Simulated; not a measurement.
# Simulated STM of Ir(210), part 3 of 3

What would an STM show on Ir(210) at several biases?

Plane-wave DFT, PBE-D3(BJ), built-in PAW (the session's first sound run).

So far. Step 2 (Relaxing the slab): The work function of the upper face is 4.96 eV. Step 3 (Images and spectra): Over the biases and setpoints the corrugation runs from 0.39 to 0.54 Å.

## 4. Varying the input

Level of this step: plane-wave DFT, PBE-D3(BJ), built-in PAW; Tersoff-Hamann images.

A run with a changed input: it repeats the earlier run that gave the images with kpoints.mp_grid.grid from [18, 14, 1] to [4, 4, 1]; its output block differs too.

File input.yaml:

```yaml
crystal:
  lattice:
    - [3.84, 0.0, 0.0]
    - [-1.92, 4.29325052, 0.0]
    - [0.0, 0.0, 25.5865010336]
  atoms:
    - { symbol: Ir, position: [0.1, 0.2, 0.3322064236] }
    - { symbol: Ir, position: [0.8, 0.6, 0.3657651389] }
    - { symbol: Ir, position: [0.5, 0.0, 0.3993238541] }
    - { symbol: Ir, position: [0.2017180429, 0.4036821775, 0.4307302794] }
    - { symbol: Ir, position: [0.9022734483, 0.8046354533, 0.4656823955] }
    - { symbol: Ir, position: [0.6003278544, 0.2007145375, 0.4991961284] }
    - { symbol: Ir, position: [0.2969885585, 0.5940008522, 0.5311802118] }
    - { symbol: Ir, position: [-0.0033209598, -0.0068863488, 0.5655226584] }
    - { symbol: Ir, position: [0.701926185, 0.4039415509, 0.6013439414] }
    - { symbol: Ir, position: [0.4000321383, 0.8004013027, 0.6317207621] }
    - { symbol: Ir, position: [0.1001893083, 0.2000471264, 0.6610706591] }
kpoints:
  mp_grid: { grid: [4, 4, 1] }
hamiltonian:
  xc: pbe
  dispersion: d3bj
scf:
  occupations: { method: fermi_dirac, width: 0.05 }
  convergence: { dr2_threshold: 1.0e-09 }
  n_extra_bands: 23
efield:
  axis: 3
  dipole_correction: true
  ramp_position: 0.97
  ramp_width: 0.06
output:
  band_densities: [{ e_range: [-0.7, 0] }, { e_range: [0, 0.7] }]
  write_potential: true
  write_density: true
  volumetric_format: npy
```

Run with:

```sh
dft run input.yaml --threads 4 --pin off --max-ram 6144MiB --backend cpu --events-out ev --progress --plain --runs-dir out
```

Numbers of over 12 decimals in the logs are rounded to 6 here.

What it wrote:

```text
[...]
Crystal: 11 atoms, lattice volume = 421.821 Å³
Basis set: ecut = 420 eV, 8217 PW (Γ)
Bands: 117, of which v1, the nominal top of the filled ones, is band 94 counted from 1 (93 counted from 0)
Symmetry: 1 space group operations
[...]
k-points: 10 of 16 (time reversal used)
[...]
SCF iter   1: F=—  HF=-131288.082489 eV  |F-HF|=—  |Δ(HF+E_count)|=         —  Δρ=9.62e-3  dr2=3.25e0  ethr=1.77e-3  p=-0.014 e·Å  D=-6.02e-3 V/Å  ΔV_dip=0.15 eV  dr2_dipole=4.80e-1  V_vac-E_F(+/−)=4.75/4.59 eV  ⟨swp⟩=7.4  Hψ=4790  notcnv=0  defer=48
[...]
SCF iter  11: F=-131288.025312 eV  HF=-131288.025312 eV  |F-HF|=1.16e-9  |Δ(HF+E_count)|=   2.18e-9  Δρ=2.72e-7  dr2=5.75e-10  ethr=1.00e-12  p=-0.006 e·Å  D=-2.77e-3 V/Å  ΔV_dip=0.07 eV  dr2_dipole=9.16e-11  V_vac-E_F(+/−)=4.96/4.89 eV  ⟨swp⟩=16.0  Hψ=4349  notcnv=0
SCF 1 converged in 11 iterations: F = -131288.025312 eV  dr2 = 5.75e-10
[...]
SCF converged after 11 iterations
Free energy (F): -131288.025312 eV
[...]
Internal energy: -131287.906799 eV  (E = F + TS)
E sigma→0 (E₀):  -131287.966056 eV
Entropy (-TS):   -0.118512 eV (-10.774 meV/atom)
Fermi energy:    6.362548 eV
Dipole field:    D = -0.002760 V/Å  (p = -0.006434 e·Å, saw-weighted, corrected)
Work function:   Φ+ = 4.9572 eV   Φ− = 4.8866 eV
[...]
--- Band table (eV; the first three rows and the last of 10) ---
  k-point 0: bands = [... 90 lower, 5.8310, 6.0360, 6.2980, 6.4417, 6.6027, 6.8441, 6.9167, 7.0635, ... 19 higher]
  k-point 1: bands = [... 90 lower, 6.1398, 6.1480, 6.2130, 6.4683, 6.5866, 6.6441, 6.7477, 6.8064, ... 19 higher]
  k-point 2: bands = [... 90 lower, 6.2356, 6.3035, 6.4880, 6.7294, 6.8473, 6.9099, 6.9786, 7.1220, ... 19 higher]
  k-point 9: bands = [... 90 lower, 5.7780, 6.1933, 6.3461, 6.3785, 6.4601, 6.6875, 6.8357, 6.9847, ... 19 higher]
--- Band densities, each state counted as filled ---
  window                                       electrons  max residual (eV)  cut levels
  e_range: [-0.7, 0]                            8.875000             2.2e-6           0
  e_range: [0, 0.7]                            10.250000             7.4e-5           0
```

Wall time 21 s (4 threads of Arm Neoverse V1, shared host); peak memory 1.4 GiB; 79 s of CPU time.

| quantity | this run | earlier run | difference |
| --- | --- | --- | --- |
| work function, upper face (eV) | 4.957 | 4.957 | 3.7e-4 |
| work function, lower face (eV) | 4.887 | 4.888 | -0.0011 |
| dipole along the normal (e·Å) | -0.006434 | -0.006298 | -1.4e-4 |
| decay constant at -0.7 V (Å⁻¹) | 1.267 | 1.258 | 0.0099 |
| corrugation at -0.7 V, setpoint from 3.5 Å (Å) | 0.4706 | 0.4669 | 0.0037 |
| decay constant at +0.7 V (Å⁻¹) | 1.157 | 1.156 | 0.0013 |
| corrugation at +0.7 V, setpoint from 3.5 Å (Å) | 0.5399 | 0.5209 | 0.019 |

What moves beyond 0.01 in its unit (for the dipole 0.5 % and 5e-5 e·Å, for corrugations under 0.1 Å a tenth of their size): dipole along the normal (-0.000137 e·Å) and corrugation at +0.7 V, setpoint from 3.5 Å (+0.0189 Å).

The change shows in the results, which are not taken further.

## 5. The same run with other settings

Another changed input: it repeats the earlier run that gave the images with basis.ecutrho_ratio to 8, scf.occupations.width from 0.05 removed and scf.occupations.method from fermi_dirac to tetrahedron; its output block differs too.

Edit input.yaml of step 4 so:

```diff
@@ -18,3 +18,3 @@
 kpoints:
-  mp_grid: { grid: [4, 4, 1] }
+  mp_grid: { grid: [18, 14, 1] }
 hamiltonian:
@@ -23,3 +23,3 @@
 scf:
-  occupations: { method: fermi_dirac, width: 0.05 }
+  occupations: { method: tetrahedron }
   convergence: { dr2_threshold: 1.0e-09 }
@@ -36 +36,3 @@
   volumetric_format: npy
+basis:
+  ecutrho_ratio: 8
```

What it wrote:

```text
[...]
Crystal: 11 atoms, lattice volume = 421.821 Å³
Basis set: ecut = 420 eV, 8217 PW (Γ)
Bands: 117, of which v1, the nominal top of the filled ones, is band 94 counted from 1 (93 counted from 0)
Symmetry: 1 space group operations
[...]
k-points: 128 of 252 (time reversal used)
[...]
SCF iter   1: F=—  HF=-131288.013633 eV  |F-HF|=—  |Δ(HF+E_count)|=         —  Δρ=1.02e-2  dr2=3.59e0  ethr=1.77e-3  p=-0.014 e·Å  D=-6.02e-3 V/Å  ΔV_dip=0.15 eV  dr2_dipole=3.34e-1  V_vac-E_F(+/−)=4.74/4.59 eV  ⟨swp⟩=7.6  Hψ=56453  notcnv=0  defer=1485
[...]
SCF iter  31: F=-131287.941216 eV  HF=-131287.941216 eV  |F-HF|=3.49e-10  |Δ(HF+E_count)|=   9.81e-9  Δρ=2.71e-7  dr2=6.63e-10  ethr=1.00e-12  p=-0.006 e·Å  D=-2.76e-3 V/Å  ΔV_dip=0.07 eV  dr2_dipole=4.35e-13  V_vac-E_F(+/−)=4.96/4.89 eV  ⟨swp⟩=9.3  Hψ=55438  notcnv=0
SCF 1 converged in 31 iterations: F = -131287.941216 eV  dr2 = 6.63e-10
[...]
WARN: The input density's exchange-correlation potential varies sharply where the density is thin. Do not read a vacuum level from v_tot or v_xc, or from such a field of the output density. On a cell that repeats whose density bears no net charge and no dipole along the vacuum's axis use v_es (v_loc + v_h of the components); under efield.dipole_correction with no amplitude use v_es + v_field, which holds any external [...]
SCF converged after 31 iterations
Stability not checked: this state was not tested for a lower state beside it, because cold or Methfessel-Paxton smearing, or corrected tetrahedra, fill the levels in a way that the test cannot read (fill_not_monotonic; see scf.lower_state_search)
Free energy (F): -131287.941216 eV
[...]
Internal energy: -131287.941216 eV  (E = F + TS)
E sigma→0 (E₀):  -131287.941216 eV
Fermi energy:    6.361216 eV
Dipole field:    D = -0.002757 V/Å  (p = -0.006426 e·Å, saw-weighted, corrected)
Work function:   Φ+ = 4.9557 eV   Φ− = 4.8852 eV
[...]
--- Band table (eV; the first three rows and the last of 128) ---
  k-point 0: bands = [... 90 lower, 5.8316, 6.0408, 6.3027, 6.4472, 6.6095, 6.8439, 6.9157, 7.0582, ... 19 higher]
  k-point 1: bands = [... 90 lower, 5.8945, 6.0765, 6.2779, 6.3479, 6.6401, 6.7813, 6.9166, 6.9467, ... 19 higher]
  k-point 2: bands = [... 90 lower, 6.0174, 6.1465, 6.1559, 6.2859, 6.6541, 6.6813, 6.7964, 6.8451, ... 19 higher]
  k-point 127: bands = [... 90 lower, 5.7847, 6.1946, 6.3454, 6.3786, 6.4644, 6.6874, 6.8375, 6.9870, ... 19 higher]
--- Band densities, each state counted as filled ---
  window                                       electrons  max residual (eV)  cut levels
  e_range: [-0.7, 0]                            9.547619             2.2e-6           0
  e_range: [0, 0.7]                             9.888889             6.2e-3           0
```

Wall time 7.2 min (4 threads); peak memory 4.1 GiB.

This step gave:

| Property | Result |
| --- | --- |
| work function, upper face | 4.956 eV |
| work function, lower face | 4.885 eV |
| dipole along the normal | -0.006426 e·Å |
| decay constant at -0.7 V | 1.257 Å⁻¹ |
| decay constant at +0.7 V | 1.155 Å⁻¹ |
| step between the vacuum levels | 0.07053 eV |

Tip height over the top atom over a1 and a2. Constant current at the density 5.295e-05 e/Å^3, sample bias -0.7 V.

Ten even steps from '0' (3.23 Å) to '9' (3.70 Å):
```
99887766555566778889
88777665555556677888
77666554444455667777
66555444334445556666
54444333333344445555
33333222222333333333
22222222222222222222
11122222222111111111
11122222221110000000
11222222221110000000
12233333322110000001
23344444332211000112
44555555443221111223
55666665544322222344
66777766654433334455
77888777655444445567
88888887765544556677
99999887766555566788
99999987766556667889
99999987766666678899
99999887766666778899
99998877666666778899
99988776655566778899
```
Columns: a1 from 0 to 0.95; rows upwards: a2 from 0 to 0.978.

Tip height over the top atom over a1 and a2. Constant current at the density 9.284e-05 e/Å^3, sample bias +0.7 V.

Ten even steps from '0' (3.21 Å) to '9' (3.73 Å):
```
77766554433344566677
66655443333334455666
55443332222233444555
33332221111222333344
22221111111112222222
11111111111111111111
01111111111111000000
01112222221110000000
11223333322210000000
22334444433211000011
34455555443321111122
45566666554332212234
66777777655433223345
77888887765443334456
88899888766544445567
89999988766554456678
99999998776555566788
99999988766555567889
99999987765555667889
99999887665555677889
99988876655555667889
88887765544445667788
77776655444445566777
```
Columns: a1 from 0 to 0.95; rows upwards: a2 from 0 to 0.978.

| quantity | this run | earlier run | difference |
| --- | --- | --- | --- |
| work function, upper face (eV) | 4.956 | 4.957 | -0.0011 |
| work function, lower face (eV) | 4.885 | 4.888 | -0.0025 |
| dipole along the normal (e·Å) | -0.006426 | -0.006298 | -1.3e-4 |
| decay constant at -0.7 V (Å⁻¹) | 1.257 | 1.258 | -6.6e-4 |
| corrugation at -0.7 V, setpoint from 3.5 Å (Å) | 0.4683 | 0.4669 | 0.0013 |
| decay constant at +0.7 V (Å⁻¹) | 1.155 | 1.156 | -3.8e-4 |
| corrugation at +0.7 V, setpoint from 3.5 Å (Å) | 0.5215 | 0.5209 | 5.4e-4 |

What moves beyond 0.01 in its unit (for the dipole 0.5 % and 5e-5 e·Å, for corrugations under 0.1 Å a tenth of their size): dipole along the normal (-0.000129 e·Å).

## 6. Summary of results

* work function: 4.96 eV
* filled states, sample bias -0.2 V, setpoint the mean density at 3.5 Å: corrugation 0.43 Å, highest over Ir
* filled states, sample bias -0.7 V, setpoint the mean density at 3.5 Å: corrugation 0.47 Å, highest over Ir
* filled states, sample bias -1.5 V, setpoint the mean density at 3.5 Å: corrugation 0.39 Å, highest over Ir
* empty states, sample bias +0.2 V, setpoint the mean density at 3.5 Å: corrugation 0.51 Å, highest over Ir
* empty states, sample bias +0.7 V, setpoint the mean density at 3.5 Å: corrugation 0.52 Å, highest over Ir
* empty states, sample bias +1.5 V, setpoint the mean density at 3.5 Å: corrugation 0.54 Å, highest over Ir

**Reading.** The bright spots lie over Ir in the filled states and over Ir in the empty states, with corrugations from 0.39 to 0.54 Å. Between 3 and 5 Å the density falls as exp(−2κz) with κ from 1.12 to 1.28 Å⁻¹, so the current drops by a factor of 9.5 to 13 per ångström. On this stepped face the corrugation is mostly the profile of the step. The Tersoff-Hamann model takes an s-wave tip and leaves out forces between tip and sample. The in-plane cell was held at the value typed in, not relaxed. Spin-orbit coupling is left out, which matters for the bands of elements this heavy.

[Logs are printed without paths, hosts, clocks, repeated set-up lines and the standing remarks that a program may print on its own settings, such as how far it seeks lower states.]

[Hosts, paths, dates, database ids (printed as entryN), source tags and the programs' standing remarks are cut or masked in the printed files.]
